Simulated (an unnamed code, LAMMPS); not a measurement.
# A ladder of settings on water on graphene at 360 K (171 atoms), part 2 of 2

Aim: see how far forces and energy of water on graphene at 360 K (171 atoms) move when the settings change, and what each change costs. A setting counts as converged where the r.m.s. difference of forces stays under 1 % of the r.m.s. force.

unnamed code; Kohn-Sham DFT, PBE+D4, PAW (set soft_2), plane waves.

The cell: 60 C, 37 O and 74 H. The network of contacts between molecules at the start is that of the classical potential that made the cell. One k-point is far too coarse for the carbon or group-IV sheet, and it can put spurious forces of up to about 1 eV/Å on the sheet's atoms. Beside vacuum, support functions can miss their usual error bounds without a warning. Sampling is at Γ alone, for a cell whose shortest periodic width is 12 Å.

So far. Step 7 (Support functions medium): Forces differ from the reference by 10 meV/Å r.m.s., 2.1 % of their size, over a tolerance of 1 %; the energy by -5.0 meV/atom. It took 96 s and 12 cycles; the reference's time can't be set against it, since the two runs asked for unlike analyses. Step 8 (Own harder PAW set (930 eV)): Forces differ from the reference by 11 meV/Å r.m.s., 2.2 % of their size.

### Step 10. What the reference run shows

The comparisons rest on this run, so its electronic structure is set out here.

Length of the force by element:

```
element  coordination  atoms  mean length of the force (eV/Å)  spread   least   most
      C           all     60                           0.0424  0.0256  0.0132  0.165
      H           all     74                             1.13   0.288   0.254   1.61
      O           all     37                            0.686   0.308  0.0792   1.46
```

Löwdin charges by element (they lack the spilled electrons, 0.034 e an atom on average):

```
element  coordination  atoms  mean charge (e)  spread   least   most
      C           all     60            0.041  0.0058  0.0226  0.052
      H           all     74            0.395  0.0134   0.370  0.424
      O           all     37           -0.698   0.023  -0.744  -0.64
```

By region:

```
region  atoms  mean length of the force (eV/Å)
 solid     60                            0.042
liquid    111                             0.98
```

Density of states as counts of states in windows of 1 eV (from the Fermi level), total and the larger projections:

```
from (eV)  to (eV)  total  solid   C p   O p   H s   C s
      -18      -17    2.5    2.5   0.9   0.0   0.0   1.5
      -17      -16   21.2   20.9   8.7   0.0   0.0  12.2
      -16      -15    0.3    0.3   0.1   0.0   0.0   0.2
      -15      -14   10.0    9.9   4.3   0.0   0.0   5.7
      -14      -13   10.0    9.9   5.3   0.0   0.0   4.6
      -13      -12   12.9   12.7   8.9   0.0   0.0   3.8
      -12      -11    6.2    6.1   3.9   0.0   0.0   2.2
      -11      -10   15.9    8.7   7.2   4.8   2.1   1.6
      -10       -9   49.8   14.8  10.9  24.1  10.2   3.9
       -9       -8   40.3    9.2   8.1  21.5   9.0   1.1
       -8       -7   26.5   25.1  23.0   0.8   0.3   2.1
       -7       -6   42.4   24.8  24.4  13.5   1.7   0.4
       -6       -5   49.6   21.1  20.1  23.4   2.0   1.0
       -5       -4   50.8   18.2  18.1  28.8   1.2   0.1
       -4       -3   63.3   16.6  16.6  45.7   0.2   0.0
       -3       -2   33.8   10.7  10.7  22.7   0.1   0.0
       -2       -1    7.3    7.2   7.2   0.1   0.0   0.0
       -1        0    1.1    1.1   1.1   0.0   0.0   0.0
        0        1    2.3    2.3   2.3   0.0   0.0   0.0
        1        2   17.5   15.1  15.1   0.1   1.2   0.0
        2        3    5.5    0.1   0.1   0.4   3.0   0.0
        3        4   25.8    8.2   8.2   1.2   7.8   0.0
        4        5   41.6   13.9  13.9   1.5   8.3   0.0
```

Between -23 and -18 eV lie 92 more states.

The levels nearest the highest filled one (over half full), pooled over k-points and spins:

```
level less the highest filled one (eV)  occupation
                                 -1.11           2
                                 -1.08           2
                                -0.487           2
                                -0.474           2
                               -0.0017           2
                                     0           2
                                  2.04           0
                                  2.04           0
                                  2.33           0
                                  2.34           0
                                  2.71           0
                                  2.76           0
```

Planar average of the electrostatic potential energy along the normal, with the Fermi level as zero, after a running mean with a triangular window 4 Å wide at its base:

```
height (Å)  potential energy (eV)
       0.0                  -9.24
       0.6                  -7.00
       1.0                  -3.97
       1.6                  -0.14
       2.2                   1.86
       2.6                   1.63
       3.2                   0.70
       3.7                   0.25
       4.3                   0.20
       4.8                   0.51
       5.3                   0.65
       5.9                   0.61
       6.4                   0.55
       6.9                   0.70
       7.5                   1.21
       7.9                   1.70
       8.5                   2.21
       9.1                   2.52
       9.5                   2.70
      10.1                   2.95
      10.7                   3.31
      11.1                   3.57
      11.7                   3.85
      12.2                   3.98
      12.8                   4.06
      13.3                   4.09
      13.8                   4.11
      14.4                   4.13
      15.0                   4.14
      15.4                   4.14
      16.0                   4.06
      16.4                   3.65
      17.0                   1.36
      17.6                  -2.75
      18.0                  -5.98
      18.6                  -9.07
```

Electrostatic potential energy in the cb plane at fractional x = 0.386, with atoms of C and O and H within 0.2 Å of it. With pseudopotentials it is smooth inside the atoms' cores, unlike the true potential.

Values in eV, 13 rows by 16 columns, each cell a mean:
```
-17   3   3   2   3   3   4   4   4   4   4   4   4   4   3 -11
-21   3   3   3   3   3   4   4   4   4   4   4   4   4   3 -14
 -1   4   4   3   3  -9 -18   4   4   4   4   4   4   4   3   0
 -8   4  -8 -11   3  -1 -24   2   4   4   4   4   4   4   3  -5
-20   3  -7 -12   2   3  -2  -9   4   3   3   3   3   4   3 -13
-21   3   3   2   1   0 -18 -30   0   3   3   3   3   4   3 -14
 -6   3   3   3  -3 -10   1  -2  -2  -1   2   3   3   4   3  -3
 -2   3   3   3   3   1  -3  -7 -26 -17   1   3   3   4   3   0
-22   3   2  -1   3   3 -31  -5  -1   2   3   3   3   4   3 -15
-17   3   2  -7   3   4  -2   3   4   4   3   3   3   4   3 -11
-14   3   3   2   4   4   3   2   3   4   4   4   4   4   3  -9
  0   3   2   0   3  -7  -4  -1   2   3   4   4   4   4   3   1
-17   3   0 -14   2  -3   0   2   3   3   4   4   4   4   3 -11
```
Columns run along c (18.8 Å; values clipped at the 3rd and 97th percentile), rows up along b (12.8 Å). Atoms in or near the plane, at fractional coordinates: C at (0.00, 0.00), C at (0.00, 0.22), C at (0.00, 0.33), C at (0.00, 0.56), C at (0.00, 0.67), C at (0.00, 0.89), O at (0.41, 0.34), H at (0.20, 0.04), O at (0.18, 0.69), H at (0.31, 0.50), O at (0.45, 0.59), O at (0.38, 0.78), H at (0.41, 0.72), O at (0.54, 0.42).

Valence density in the cb plane at fractional x = 0.386, with atoms of C and O and H within 0.2 Å of it. It is the smooth field of the valence electrons, not physical close to the nuclei.

Ten steps, logarithmic in the rise over the least value, from '0' (0.0 e/Å³) to '9' (5.9 e/Å³), each cell a mean:
```
76310000121000000000000000000000000000000246
75310000000000000000000000000000000000000246
76310000000000001100000000000000000000000257
65310000000000135431000000000000000000000246
43100001100000369862000000000000000000000123
32100023431001379963100000000000000000000123
64210148863100246763100000000000000000000135
76310259974100012343310000000000000000000257
76310136763100001247752000000000000000000246
75310012321000002479973100000000000000000246
76310000000012322578874100000000000000000257
65310000000136642234443221100000000000000246
43100000000136642111124665320000000000000123
32100000000023332233336997530000000000000123
64210000000001124676435896410000000000000135
76310000011000026998422443100000000000000257
76310000243100015886310110000000000000000246
75310001343100002343100000000000000000000246
76310000122100000111000000000000000000000257
65310000000000011100100000000000000000000246
43100000000001244311110000000000000000000123
32100001221102477531110000000000000000000123
64210002453112467521000000000000000000000135
76310002453111233210000000000000000000000257
```
Columns run along c (18.8 Å), rows up along b (12.8 Å). Atoms in or near the plane, at fractional coordinates: C at (0.00, 0.00), C at (0.00, 0.22), C at (0.00, 0.33), C at (0.00, 0.56), C at (0.00, 0.67), C at (0.00, 0.89), O at (0.41, 0.34), H at (0.20, 0.04), O at (0.18, 0.69), H at (0.31, 0.50), O at (0.45, 0.59), O at (0.38, 0.78), H at (0.41, 0.72), O at (0.54, 0.42).

Mean Löwdin charges: C +0.04, H +0.40, O -0.70 e (they miss 1.1 % of the electrons, so they add up to more than the cell's charge).

### Step 11. Local order

Bonds and neighbours are counted at the geometry of the runs.

Normalised to the volume that the atoms fill. g(r), total and by pair (bins of 0.2 Å):

```
r (Å)  total   H-H   H-C    H-O    C-C   C-O   O-O
 0.90   2.13  0.00  0.00  11.35   0.00  0.00  0.00
 1.10   2.04  0.00  0.00  10.85   0.00  0.00  0.00
 1.30   0.00  0.00  0.00   0.00   0.00  0.00  0.00
 1.50   2.49  0.00  0.00   0.00  20.25  0.00  0.00
 1.70   0.96  4.21  0.00   0.90   0.00  0.00  0.00
 1.90   0.57  0.88  0.00   2.17   0.00  0.00  0.00
 2.10   0.47  1.34  0.00   1.19   0.00  0.00  0.00
 2.30   0.39  1.67  0.00   0.40   0.00  0.00  0.00
 2.50   2.14  1.77  0.03   0.72  13.40  0.00  0.18
 2.70   0.52  1.50  0.03   0.66   0.00  0.00  2.29
 2.90   1.40  1.41  0.04   1.31   5.15  0.00  5.04
 3.10   0.73  1.18  0.25   1.77   0.00  0.15  1.62
 3.30   0.77  1.23  0.24   2.01   0.00  0.20  1.33
 3.50   0.76  1.39  0.21   1.81   0.00  0.21  1.28
 3.70   1.55  1.42  0.39   1.82   5.75  0.27  1.57
 3.90   0.90  1.62  0.45   1.74   0.00  0.44  1.35
 4.10   0.69  1.31  0.43   0.98   0.00  0.55  1.08
 4.30   1.35  1.49  0.48   1.25   4.50  0.56  1.17
 4.50   0.71  1.11  0.51   1.04   0.00  0.64  1.18
 4.70   0.82  1.32  0.64   1.26   0.00  0.56  1.15
 4.90   1.12  1.16  0.51   1.06   3.39  0.57  1.00
 5.10   1.10  1.09  0.53   1.05   3.13  0.54  1.44
 5.30   0.70  1.06  0.54   1.21   0.00  0.50  0.82
 5.50   0.75  1.09  0.60   1.11   0.00  0.58  1.51
 5.70   0.82  1.02  0.56   0.97   1.27  0.53  0.96
 5.90   0.72  1.05  0.64   1.11   0.00  0.50  0.93
 6.10   0.93  0.98  0.51   0.99   2.15  0.56  1.09
 6.30   0.69  0.91  0.57   1.02   0.00  0.65  1.15
```

Bonds by pair of elements; cutoffs follow the first minimum of g(r), held within bounds set by covalent radii, and pairs that aren't listed don't count as bonded:

```
pair A-B  cutoff (Å)  bonds  mean length (Å)  spread (Å)  shortest (Å)  B about A  A about B
     H-O        1.21     74                1           0             1          1          2
     C-C        1.82     90             1.42           0          1.42          3          3
```

How many atoms have how many bonded neighbours:

```
element  mean   1   2   3
      C     3   0   0  60
      H     1  74   0   0
      O     2   0  37   0
```

Hydrogen bonds between water molecules (O–O under 3.5 Å, H–O···O angle under 30°):

```
hydrogen bonds to other water  molecules
                            0          0
                            1          3
                            2          7
                            3         15
                            4         10
                            5          2
```

Counting bonds as in the table, all C atoms have 3, all H atoms have 1 and all O atoms have 2 bonded neighbours. The 37 water molecules hold 3.03 hydrogen bonds each to other water on average, with a mean O–O distance of 2.90 Å.

The surroundings of H120, which bears the longest force, nearest first, numbered as they follow in the input and with coordinates relative to it.

```
atom      x      y      z  distance (Å)  bonds  Löwdin charge (e)     Fx     Fy  Fz (eV/Å)
H120   0.00   0.00   0.00          0.00      1               0.39  -1.39   0.13       0.79
O118  -0.86  -0.26   0.45          1.00      2              -0.73   0.48  -0.09      -0.36
H119  -1.46   0.53   0.50          1.63      1               0.38   0.76  -0.08      -0.26
O160   1.40   1.75   0.88          2.41      2              -0.70   0.39  -0.53      -0.03
H146   1.33   0.16   2.16          2.55      1               0.38   0.85  -0.61       0.15
H162   2.27   1.25   0.84          2.72      1               0.38  -0.79   1.21       0.36
 H66  -1.10  -0.57   2.61          2.89      1               0.39   1.18  -0.87       0.23
H150   1.02  -2.71  -0.56          2.95      1               0.40   1.14  -0.12       0.83
```

The column of bonds counts only the pairs H-O within 1.21 Å, C-C within 1.82 Å; other neighbours, such as metal atoms beside each other in a compound, aren't counted, and periodic images can show an atom twice.

### Step 12. What came out

- free energy per atom: -217.8143 eV/atom
- r.m.s. force component: 0.486 eV/Å
- wall time of the 4 DFT runs: 4.1 min

In words: No finished run tests a higher cutoff or a denser k-mesh on its own, so convergence there is open. Of the numerical variants, support functions medium (2.1 %) lies over 1 %. Among the changes of functional, dispersion, potentials or spin set against this reference, functional PBEsol+D4 moves the forces most, by 78 meV/Å r.m.s. (16 %). At 171 atoms the run with support functions medium takes roughly 3.0 times the time of plane waves (whose run also made extra analyses, so the like-for-like ratio is larger), in 12 SCF cycles against 10. In energy the support functions at preset levels lie below plane waves at 420 eV. Their grid holds more waves than that cutoff, so part of the difference is likely the reference's own basis error.

No gap is quoted: the bands of a honeycomb sheet meet or nearly meet at one point of the zone, so the spacing of levels depends on whether the mesh holds it and on how the neighbours disturb the sheet. Counting bonds as in the table, all C atoms have 3, all H atoms have 1 and all O atoms have 2 bonded neighbours. The 37 water molecules hold 3.03 hydrogen bonds each to other water on average, with a mean O–O distance of 2.90 Å.

What to keep in mind: The force components of 0.49 eV/Å r.m.s. hold both thermal displacement and the mismatch between the potential that made the cell and DFT, above all in bond lengths inside molecules.

Wall times in the study that this comes from, which may hold more runs than are used here (H74C60O37, 171 atoms), on shared hosts:

| program | run | level | k-mesh | cutoff | hardware | wall time |
| --- | --- | --- | --- | --- | --- | --- |
| unnamed code | SCF and DOS | PBE+D4 | 1×1×1 | 420 eV | 8 threads of Arm Neoverse V2 | 32 s |
| unnamed code | SCF and DOS | PBEsol+D4 | 1×1×1 | 420 eV | 8 threads of Arm Neoverse V2 | 26 s |
| unnamed code | SCF and DOS | PBE+D4, medium-accuracy support functions | 1×1×1 | 464 eV | 8 threads of Arm Neoverse V2 | 96 s |
| unnamed code | SCF and DOS | PBE+D4 | 1×1×1 | 930 eV | 8 threads of Arm Neoverse V2 | 91 s |

[Logs are printed without paths, hosts, clocks, repeated set-up lines and the standing remarks that a program may print on its own settings, such as how far it seeks lower states.]

[Hosts, paths, dates, database ids (printed as entryN), source tags and the programs' standing remarks are cut or masked in the printed files.]
